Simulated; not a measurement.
## The perfect SiC wire along [110], 8 atoms a period, H-terminated

What gap, if any, does the SiC wire along [110], 8 atoms a period, H-terminated have, and how does it change under strain?

Main program and level: unnamed code; DFT PBE, plane waves, PAW; relaxation of a wire's period, in the first sound run; inputs show where later runs differ.

**1. Set-up**

The cell holds 16 atoms: 8 H, 4 Si and 4 C. Cell: a = 13.770 Å, b = 12.298 Å, c = 3.097 Å, α = 90.0°, β = 90.0°, γ = 90.0°. Vacuum lies along a and b. The structure's axis is c.

**2. Relaxation of atoms and period**

Band widths follow the bond lengths, so the wire is relaxed first. The atoms and the third cell vector are free; the box across stays fixed as vacuum. A Fermi-Dirac smearing is set since the result may be a metal. The pressure printed is a third of the stress's trace over the whole box, vacuum included; only the stress along the axis is relaxed.

Input file input.yaml:

```yaml
crystal:
  lattice:
    - [13.77, 0.0, 0.0]
    - [0.0, 12.298, 0.0]
    - [0.0, 0.0, 3.0971277016]
  atoms:
    - { symbol: H, position: [0.24691358, 0.597582029, 0.0] }
    - { symbol: Si, position: [0.308547923, 0.499984861, 0.0] }
    - { symbol: C, position: [0.547110014, 0.625904836, 0.0] }
    - { symbol: H, position: [0.594069513, 0.700264583, 0.0] }
    - { symbol: Si, position: [0.626630711, 0.499984861, 0.0] }
    - { symbol: C, position: [0.38806862, 0.499984861, 0.5] }
    - { symbol: H, position: [0.405954975, 0.276467718, 0.5] }
    - { symbol: H, position: [0.405954975, 0.723502004, 0.5] }
    - { symbol: Si, position: [0.467589317, 0.374064886, 0.5] }
    - { symbol: Si, position: [0.467589317, 0.625904836, 0.5] }
    - { symbol: C, position: [0.706151409, 0.499984861, 0.5] }
    - { symbol: H, position: [0.753110908, 0.425625114, 0.5] }
    - { symbol: H, position: [0.753110908, 0.574344609, 0.5] }
    - { symbol: H, position: [0.24691358, 0.402387693, 0.0] }
    - { symbol: C, position: [0.547110014, 0.374064886, 0.0] }
    - { symbol: H, position: [0.594069513, 0.299705139, 0.0] }
kpoints:
  mp_grid: { grid: [1, 1, 26] }
scf:
  occupations: { method: fermi_dirac, width: 0.05 }
hamiltonian:
  xc: pbe
relax:
  cell: { fix: [a, b, alpha, beta, gamma] }
  max_steps: 45
  f_tol: 0.03
```

The run is started by

```
$ dft run input.yaml --threads 4 --pin off --max-ram 16384MiB --backend cpu --events-out ev --progress --plain --runs-dir out
```

Numbers of over 12 decimals in the logs are rounded to 6 here.

What it wrote:

```text
Engine: dft, aarch64-unknown-linux-gnu
Pseudopotentials: kind: paw
Pseudopotential: H, paw, valence charge 1, recommended cutoff 420 eV (normal), H.paw
Pseudopotential: Si, paw, valence charge 4, recommended cutoff 420 eV (normal), Si.paw
Pseudopotential: C, paw, valence charge 4, recommended cutoff 420 eV (normal), C.paw
Functional definition: PBE
  parameter kappa = 0.804
  parameter beta = 0.066725
  exchange = pbe_x(kappa = kappa, mu = beta*pi^2/3)
  correlation = pbe_c(beta = beta)
Crystal: 16 atoms, lattice volume = 524.478 Å³
Basis set: ecut = 420 eV, 10237 PW (Γ), exchange–correlation on 192×180×48 points (8 copies of the dense FFT grid, shifted against one another)
Bands: 36, of which v1, the nominal top of the filled ones, is band 20 counted from 1 (19 counted from 0)
Symmetry: 4 space group operations
Space group: Pmm2 (ITA 25), of the structure as read, at distance tolerance 8.1e-5 Å
k-points: 14 of 26
Non-local potential: H, projectors of the file, l = 0: 2, l = 1: 1
Non-local potential: Si, projectors of the file, l = 0: 2, l = 1: 2, l = 2: 2
Non-local potential: C, projectors of the file, l = 0: 2, l = 1: 2, l = 2: 1
PAW form: soft (Blöchl's): semilocal exchange-correlation on the pseudo side does not see the compensation charge
PAW one-centre angular grid: H, 110 points (default); XC on 64 Gauss nodes
PAW one-centre angular grid: Si, 110 points (default); XC on 64 Gauss nodes
PAW one-centre angular grid: C, 110 points (default); XC on 64 Gauss nodes
Initial density: superposition of atomic densities (neutral atoms: chi_scale 0, normalization atom), corrected by the library's trained network
Initial wavefunctions: pseudopotential atomic-orbital guess
Functional: x = pbe(κ = 0.804, μ = 0.219515), c = pbe(β = 0.066725)
SCF iter   1: F=—  HF=-3675.990795 eV  |F-HF|=—  |Δ(HF+E_count)|=         —  Δρ=3.09e-3  dr2=1.04e-1  ethr=1.77e-3  ⟨swp⟩=9.5  Hψ=3279  notcnv=0  defer=24
preconditioner: auto → Resta (q_TF=auto, 1.777 Å⁻¹)  ε∞=1.8  [insulator: Δε(μ)=3.381 eV  Ē_g=11.452 eV  σ=0.050 eV  W_gap=1.00  n_scr=40 (ndim 8)  ℏωp=10.3 eV  f_vac=0.633  D(μ)=0.00/eV (n_scr^D=0)  ε∞_Penn≈1.8  vacuum switching on, ρ_ref=9.5e-3 e/Å³]
SCF iter   2: F=—  HF=-3675.975406 eV  |F-HF|=—  |Δ(HF+E_count)|=   1.54e-2  Δρ=1.25e-3  dr2=1.10e-2  ethr=2.60e-4  ⟨swp⟩=2.9  Hψ=935  notcnv=0  defer=143
SCF iter   3: F=—  HF=-3675.974868 eV  |F-HF|=—  |Δ(HF+E_count)|=   5.38e-4  Δρ=4.64e-4  dr2=1.44e-3  ethr=2.75e-5  ⟨swp⟩=2.1  Hψ=644  notcnv=0  defer=143
SCF iter   4: F=—  HF=-3675.975789 eV  |F-HF|=—  |Δ(HF+E_count)|=   9.21e-4  Δρ=1.24e-4  dr2=1.06e-4  ethr=3.60e-6  ⟨swp⟩=2.1  Hψ=613  notcnv=0  defer=143
SCF iter   5: F=—  HF=-3675.975880 eV  |F-HF|=—  |Δ(HF+E_count)|=   9.16e-5  Δρ=3.40e-5  dr2=8.46e-6  ethr=2.64e-7  ⟨swp⟩=2.0  Hψ=677  notcnv=0  defer=143
SCF iter   6: F=—  HF=-3675.975998 eV  |F-HF|=—  |Δ(HF+E_count)|=   1.18e-4  Δρ=1.20e-5  dr2=8.50e-7  ethr=2.12e-8  ⟨swp⟩=2.4  Hψ=723  notcnv=0  defer=143
SCF iter   7: F=-3675.975998 eV  HF=-3675.975998 eV  |F-HF|=6.48e-8  |Δ(HF+E_count)|=   2.83e-7  Δρ=3.48e-6  dr2=5.80e-8  ethr=2.50e-10  ⟨swp⟩=5.1  Hψ=1660  notcnv=0
SCF 1 converged in 7 iterations: F = -3675.975998 eV  dr2 = 5.80e-8
  greatest PAW one-centre occupation: 0.646 electrons in one spin orbital (limit 2), on the C atom at site 10 (counted from 0), in its partial waves of l = 0
relax step   1: F+E_penalty+E_count = -3675.97599841 eV  Δ(F+E_penalty+E_count) = +0.000e0 eV  max|allowed force component| = 9.076e-1 eV/Å  Δτ_max = 0.0000 Å  P = -0.017 GPa  Ω = 524.478 Å³  fix = [a, b, alpha, beta, gamma]  reactions: a -0.241, b -0.158 GPa  (7 SCF iters, dr2 threshold 1.00e-7 eV, accepted)
Crystal: 16 atoms, lattice volume = 531.955 Å³
Basis set: ecut = 420 eV, 10413 PW (Γ), exchange–correlation on 192×180×48 points (8 copies of the dense FFT grid, shifted against one another)
Initial density: handed on by an earlier stage of this run
Initial wavefunctions: those handed on with the density
iter 1 solved again at ethr=1.68e-4 eV; its pass at ethr=3.10e-3 eV (dr2=6.74e-2 eV) is discarded
SCF iter   1: F=—  HF=-3676.080979 eV  |F-HF|=—  |Δ(HF+E_count)|=         —  Δρ=3.66e-3  dr2=7.34e-2  ethr=1.68e-4  ⟨swp⟩=3.6  Hψ=2677  notcnv=0
preconditioner: auto → Resta (q_TF=auto, 1.773 Å⁻¹)  ε∞=1.8  [insulator: Δε(μ)=3.543 eV  Ē_g=11.515 eV  σ=0.050 eV  W_gap=1.00  n_scr=40 (ndim 8)  ℏωp=10.2 eV  f_vac=0.644  D(μ)=0.00/eV (n_scr^D=0)  ε∞_Penn≈1.8  vacuum switching on, ρ_ref=9.6e-3 e/Å³]
SCF iter   2: F=—  HF=-3676.063291 eV  |F-HF|=—  |Δ(HF+E_count)|=   1.77e-2  Δρ=1.47e-3  dr2=7.96e-3  ethr=1.68e-4  ⟨swp⟩=3.4  Hψ=1037  notcnv=0
SCF iter   3: F=—  HF=-3676.062624 eV  |F-HF|=—  |Δ(HF+E_count)|=   6.67e-4  Δρ=6.56e-4  dr2=1.42e-3  ethr=1.99e-5  ⟨swp⟩=2.9  Hψ=849  notcnv=0
SCF iter   4: F=—  HF=-3676.062717 eV  |F-HF|=—  |Δ(HF+E_count)|=   9.36e-5  Δρ=1.60e-4  dr2=1.39e-4  ethr=3.55e-6  ⟨swp⟩=2.6  Hψ=651  notcnv=0
SCF iter   5: F=—  HF=-3676.062709 eV  |F-HF|=—  |Δ(HF+E_count)|=   8.70e-6  Δρ=3.32e-5  dr2=4.61e-6  ethr=3.48e-7  ⟨swp⟩=2.1  Hψ=681  notcnv=0
SCF iter   6: F=-3676.062710 eV  HF=-3676.062710 eV  |F-HF|=1.57e-7  |Δ(HF+E_count)|=   1.56e-6  Δρ=9.83e-6  dr2=5.89e-7  ethr=4.00e-9  ⟨swp⟩=5.1  Hψ=1564  notcnv=0
SCF 2 converged in 6 iterations: F = -3676.062710 eV  dr2 = 5.89e-7
  greatest PAW one-centre occupation: 0.649 electrons in one spin orbital (limit 2), on the C atom at site 10 (counted from 0), in its partial waves of l = 0
relax step   2: F+E_penalty+E_count = -3676.06271010 eV  Δ(F+E_penalty+E_count) = -8.671e-2 eV  max|allowed force component| = 2.134e-1 eV/Å  Δτ_max = 0.0562 Å  P = -0.056 GPa  Ω = 531.955 Å³  energy of the carried Pulay correction = -3.527e-3 eV  fix = [a, b, alpha, beta, gamma]  reactions: a +0.039, b +0.238 GPa  (6 SCF iters, dr2 threshold 1.60e-6 eV, accepted)
Crystal: 16 atoms, lattice volume = 529.755 Å³
Basis set: ecut = 420 eV, 10345 PW (Γ), exchange–correlation on 192×180×48 points (8 copies of the dense FFT grid, shifted against one another)
iter 1 solved again at ethr=2.11e-5 eV; its pass at ethr=3.10e-3 eV (dr2=8.42e-3 eV) is discarded
SCF iter   1: F=—  HF=-3676.077882 eV  |F-HF|=—  |Δ(HF+E_count)|=         —  Δρ=1.26e-3  dr2=9.04e-3  ethr=2.11e-5  ⟨swp⟩=3.8  Hψ=2181  notcnv=0  defer=1
preconditioner: auto → Resta (q_TF=auto, 1.774 Å⁻¹)  ε∞=1.8  [insulator: Δε(μ)=3.656 eV  Ē_g=11.524 eV  σ=0.050 eV  W_gap=1.00  n_scr=40 (ndim 8)  ℏωp=10.2 eV  f_vac=0.638  D(μ)=0.00/eV (n_scr^D=0)  ε∞_Penn≈1.8  vacuum switching on, ρ_ref=9.6e-3 e/Å³]
SCF iter   2: F=—  HF=-3676.075717 eV  |F-HF|=—  |Δ(HF+E_count)|=   2.16e-3  Δρ=4.83e-4  dr2=7.66e-4  ethr=2.11e-5  ⟨swp⟩=2.1  Hψ=687  notcnv=0
SCF iter   3: F=—  HF=-3676.075750 eV  |F-HF|=—  |Δ(HF+E_count)|=   3.28e-5  Δρ=2.22e-4  dr2=1.43e-4  ethr=1.91e-6  ⟨swp⟩=2.4  Hψ=722  notcnv=0
SCF iter   4: F=—  HF=-3676.075748 eV  |F-HF|=—  |Δ(HF+E_count)|=   2.36e-6  Δρ=4.82e-5  dr2=1.28e-5  ethr=3.58e-7  ⟨swp⟩=2.3  Hψ=780  notcnv=0
SCF iter   5: F=-3676.075746 eV  HF=-3676.075746 eV  |F-HF|=1.56e-7  |Δ(HF+E_count)|=   1.73e-6  Δρ=1.15e-5  dr2=7.12e-7  ethr=4.00e-9  ⟨swp⟩=6.0  Hψ=1714  notcnv=0
SCF 3 converged in 5 iterations: F = -3676.075746 eV  dr2 = 7.12e-7
  greatest PAW one-centre occupation: 0.650 electrons in one spin orbital (limit 2), on the C atom at site 10 (counted from 0), in its partial waves of l = 0
relax step   3: F+E_penalty+E_count = -3676.07574603 eV  Δ(F+E_penalty+E_count) = -1.304e-2 eV  max|allowed force component| = 6.120e-2 eV/Å  Δτ_max = 0.0192 Å  P = -0.060 GPa  Ω = 529.755 Å³  energy of the carried Pulay correction = -2.495e-3 eV  fix = [a, b, alpha, beta, gamma]  reactions: a -0.041, b +0.020 GPa  (5 SCF iters, dr2 threshold 1.60e-6 eV, accepted)
[...]
relax step   4: F+E_penalty+E_count = -3676.07702251 eV  Δ(F+E_penalty+E_count) = -1.276e-3 eV  max|allowed force component| = 3.836e-2 eV/Å  Δτ_max = 0.0062 Å  P = -0.004 GPa  Ω = 528.811 Å³  energy of the carried Pulay correction = -2.050e-3 eV  fix = [a, b, alpha, beta, gamma]  reactions: a -0.008, b -0.024 GPa  (5 SCF iters, dr2 threshold 2.34e-7 eV, accepted)
[...]
relax step   5: F+E_penalty+E_count = -3676.07707544 eV  Δ(F+E_penalty+E_count) = -5.293e-5 eV  max|allowed force component| = 3.607e-3 eV/Å  Δτ_max = 0.0023 Å  P = -0.003 GPa  Ω = 528.861 Å³  energy of the carried Pulay correction = -2.074e-3 eV  fix = [a, b, alpha, beta, gamma]  reactions: a -0.015, b +0.008 GPa  (5 SCF iters, dr2 threshold 9.20e-8 eV, accepted)
Initial wavefunctions: pseudopotential atomic-orbital guess (no wavefunctions were taken with the density)
iter 1 solved again at ethr=6.01e-7 eV; its pass at ethr=3.10e-3 eV (dr2=2.40e-4 eV) is discarded
SCF iter   1: F=—  HF=-3676.077666 eV  |F-HF|=—  |Δ(HF+E_count)|=         —  Δρ=5.50e-5  dr2=7.24e-7  ethr=6.01e-7  ⟨swp⟩=5.1  Hψ=4840  notcnv=0
preconditioner: auto → Resta (q_TF=auto, 1.774 Å⁻¹)  ε∞=1.8  [insulator: Δε(μ)=3.622 eV  Ē_g=11.525 eV  σ=0.050 eV  W_gap=1.00  n_scr=40 (ndim 8)  ℏωp=10.2 eV  f_vac=0.639  D(μ)=0.00/eV (n_scr^D=0)  ε∞_Penn≈1.8  vacuum switching on, ρ_ref=9.6e-3 e/Å³]
SCF iter   2: F=—  HF=-3676.078860 eV  |F-HF|=—  |Δ(HF+E_count)|=   1.19e-3  Δρ=2.77e-5  dr2=1.78e-7  ethr=1.81e-9  ⟨swp⟩=3.1  Hψ=922  notcnv=0
SCF iter   3: F=—  HF=-3676.079394 eV  |F-HF|=—  |Δ(HF+E_count)|=   5.34e-4  Δρ=5.65e-6  dr2=3.98e-8  ethr=4.46e-10  ⟨swp⟩=3.1  Hψ=1077  notcnv=0  defer=1
SCF iter   4: F=—  HF=-3676.079433 eV  |F-HF|=—  |Δ(HF+E_count)|=   3.97e-5  Δρ=7.30e-7  dr2=2.03e-9  ethr=9.96e-11  ⟨swp⟩=2.9  Hψ=915  notcnv=0  defer=1
SCF iter   5: F=—  HF=-3676.079434 eV  |F-HF|=—  |Δ(HF+E_count)|=   1.08e-6  Δρ=1.91e-7  dr2=2.52e-10  ethr=5.07e-12  ⟨swp⟩=2.5  Hψ=753  notcnv=0  defer=1
SCF iter   6: F=-3676.079434 eV  HF=-3676.079434 eV  |F-HF|=9.09e-12  |Δ(HF+E_count)|=   6.49e-8  Δρ=6.30e-8  dr2=2.94e-11  ethr=1.00e-12  ⟨swp⟩=5.3  Hψ=1590  notcnv=0
SCF 6 converged in 6 iterations: F = -3676.079434 eV  dr2 = 2.94e-11
relax step   6: F+E_penalty+E_count = -3676.07943449 eV  Δ(F+E_penalty+E_count) = -2.359e-3 eV  max|allowed force component| = 3.485e-3 eV/Å  Δτ_max = 0.0000 Å  P = +0.003 GPa  Ω = 528.861 Å³  fix = [a, b, alpha, beta, gamma]  reactions: a -0.011, b +0.006 GPa  stress off target by 1.56e-2 GPa on what of the cell is left free  SCF on the basis re-selected at this cell (its energy is not comparable with the rows above)  (6 SCF iters)
basis re-selected at this cell: Δ(F+E_penalty+E_count) = -2.359e-3 eV, ΔP = +0.006 GPa vs the last step (what re-selecting the basis moved, of the pressure what is left beyond the Pulay correction that the steps carried, after the strain that the cell walked since its last selection, with what the two solves' SCF thresholds leave and, on support functions, any second-order correction that the steps lacked; it is no m [...]
SCF converged after 6 iterations
Free energy (F): -3676.079434 eV
Harris-Foulkes:  -3676.079434 eV  (|F-HF|=9.09e-12)
Internal energy: -3676.079434 eV  (E = F + TS)
E sigma→0 (E₀):  -3676.079434 eV
Fermi energy:    -1.154256 eV
--- Per-component energies (eV) ---
  E_band       = -325.275967
  E_kinetic    = 643.358216
  E_local      = -6793.441679  (includes V_loc(G=0)·N_el)
  E_nonlocal   = 221.660769
  E_hartree    = 3084.598990
  E_xc         = -489.251990
  E_vxc        = -523.485564  (∫ρ·V_xc dr)
  E_paw        = -2453.003863  (= ΣΔE_a)
  E_vpaw       = -42.555571  (= ΣTr[D̂ρ^β])
  E_aug_tail   = -0.010222  (compensation charges beyond the density's cutoff)
  E_ewald      = 2110.010344
  E_smearing   = -0.000000  (= −TS)
  E_closure    = 0.000000  (closes the sum)
  Σ components = -3676.079434   (vs F -3676.079434, Δ=0.00e0)
--- Forces (eV/Å), atoms counted from 1 ---
  atom   1  H      0.00090384     0.00018600     0.00000000
  atom   2  Si     0.00130293     0.00000000     0.00000000
  atom   3  C      0.00036853    -0.00340647     0.00000000
  atom   4  H      0.00028823     0.00102983     0.00000000
  atom   5  Si    -0.00348468     0.00000000     0.00000000
  atom   6  C      0.00096764     0.00000000     0.00000000
  atom   7  H      0.00083463    -0.00118702     0.00000000
  atom   8  H      0.00083463     0.00118702     0.00000000
  atom   9  Si    -0.00295252     0.00153004     0.00000000
  atom  10  Si    -0.00295252    -0.00153004     0.00000000
  atom  11  C      0.00150887     0.00000000     0.00000000
  atom  12  H      0.00041109    -0.00049746     0.00000000
  atom  13  H      0.00041109     0.00049746     0.00000000
  atom  14  H      0.00090384    -0.00018600     0.00000000
  atom  15  C      0.00036853     0.00340647     0.00000000
  atom  16  H      0.00028823    -0.00102983     0.00000000
  max |Σ_I F_I| component: 2.35e-6 eV/Å
--- Stress (GPa, compression-positive) ---
       -0.011268       0.000000       0.000000
        0.000000       0.006116       0.000000
        0.000000       0.000000       0.015572
  P = ⅓ Tr σ = 0.0035 GPa (0.035 kbar)
--- Relaxed structure (5 steps of the walk, 5 accepted, 1 SCFs on fresh bases) ---
  F+E_penalty+E_count = -3676.07943449 eV   max|allowed force component| = 3.485e-3 eV/Å   (the final SCF, on the basis selected at the relaxed cell)
  cell:  # Å, volume = 528.8615 Å³
    - [13.77, 0.0, 0.0]
    - [0.0, 12.298, 0.0]
    - [0.0, 0.0, 3.123011]
  atoms:
    - { symbol: H, position: [0.245983, 0.598378, 0.0] }
    - { symbol: Si, position: [0.310324, 0.499985, 0.0] }
    - { symbol: C, position: [0.546336, 0.622993, 0.0] }
    - { symbol: H, position: [0.591233, 0.697507, 0.0] }
    - { symbol: Si, position: [0.629384, 0.499985, 0.0] }
    - { symbol: C, position: [0.388047, 0.499985, 0.500000] }
    - { symbol: H, position: [0.406363, 0.275078, 0.500000] }
    - { symbol: H, position: [0.406363, 0.724892, 0.500000] }
    - { symbol: Si, position: [0.468967, 0.375073, 0.500000] }
    - { symbol: Si, position: [0.468967, 0.624897, 0.500000] }
    - { symbol: C, position: [0.705962, 0.499985, 0.500000] }
    - { symbol: H, position: [0.753708, 0.428010, 0.500000] }
    - { symbol: H, position: [0.753708, 0.571959, 0.500000] }
    - { symbol: H, position: [0.245983, 0.401591, 0.0] }
    - { symbol: C, position: [0.546336, 0.376977, 0.0] }
    - { symbol: H, position: [0.591233, 0.302463, 0.0] }
```

Wall time 32 s (4 threads of Arm Neoverse V1, shared host); peak memory 0.91 GiB; 2.1 min of CPU time.

Step by step:

| step | energy less that of the first step (eV) | largest force component (eV/Å) | pressure (GPa) | volume (Å³) |
| --- | --- | --- | --- | --- |
| 1 | 0.0000 | 0.9076 | -0.02 | 524.48 |
| 2 | -0.0867 | 0.2134 | -0.06 | 531.96 |
| 3 | -0.0997 | 0.0612 | -0.06 | 529.76 |
| 4 | -0.1010 | 0.0384 | 0.00 | 528.81 |
| 5 | -0.1011 | 0.0036 | 0.00 | 528.86 |
| 6* | -0.1034 | 0.0035 | 0.00 | 528.86 |

Relaxation steps marked * repeat the geometry before them on a plane-wave basis chosen anew for their cell, so energy and pressure can jump there.

The run keeps the 4 symmetry operations that it works with, so distortions that break them were not tested.

| cell as run | before | after | change |
| --- | --- | --- | --- |
| c (Å) | 3.097 | 3.123 | +0.8 % |

The atoms that moved most (Å, along periodic axes as changes of fractional coordinates times the final cell, across vacuum about the mean position):

| atom | dx | dy | dz | length |
| --- | --- | --- | --- | --- |
| H16 | -0.039 | 0.034 | 0.000 | 0.052 |
| H4 | -0.039 | -0.034 | 0.000 | 0.052 |
| Si5 | 0.038 | 0.000 | 0.000 | 0.038 |
| C15 | -0.011 | 0.036 | 0.000 | 0.037 |
| C3 | -0.011 | -0.036 | 0.000 | 0.037 |
| H13 | 0.008 | -0.029 | 0.000 | 0.030 |
| H12 | 0.008 | 0.029 | 0.000 | 0.030 |
| Si2 | 0.024 | 0.000 | 0.000 | 0.024 |

Final coordinates:

```cif
data_structure
_symmetry_space_group_name_H-M 'P 1'
_symmetry_Int_Tables_number 1
_cell_length_a 13.7700
_cell_length_b 12.2980
_cell_length_c 3.1230
_cell_angle_alpha 90.000
_cell_angle_beta 90.000
_cell_angle_gamma 90.000
_cell_volume 528.86
loop_
_atom_site_label
_atom_site_type_symbol
_atom_site_fract_x
_atom_site_fract_y
_atom_site_fract_z
_atom_site_occupancy
H1 H 0.24598 0.59838 0.00000 1
Si2 Si 0.31032 0.49998 0.00000 1
C3 C 0.54634 0.62299 0.00000 1
H4 H 0.59123 0.69751 0.00000 1
Si5 Si 0.62938 0.49998 0.00000 1
C6 C 0.38805 0.49998 0.50000 1
H7 H 0.40636 0.27508 0.50000 1
H8 H 0.40636 0.72489 0.50000 1
Si9 Si 0.46897 0.37507 0.50000 1
Si10 Si 0.46897 0.62490 0.50000 1
C11 C 0.70596 0.49998 0.50000 1
H12 H 0.75371 0.42801 0.50000 1
H13 H 0.75371 0.57196 0.50000 1
H14 H 0.24598 0.40159 0.00000 1
C15 C 0.54634 0.37698 0.00000 1
H16 H 0.59123 0.30246 0.00000 1
```

Numbers from this step:

- cell length along the wire: 3.123 Å

The cell's length comes to 3.123 Å with spin left out.

[end of part 1 of 3]

[Logs are printed without paths, hosts, clocks, repeated set-up lines and the standing remarks that a program may print on its own settings, such as how far it seeks lower states.]

[Hosts, paths, dates, database ids (printed as entryN), source tags and the programs' standing remarks are cut or masked in the printed files.]
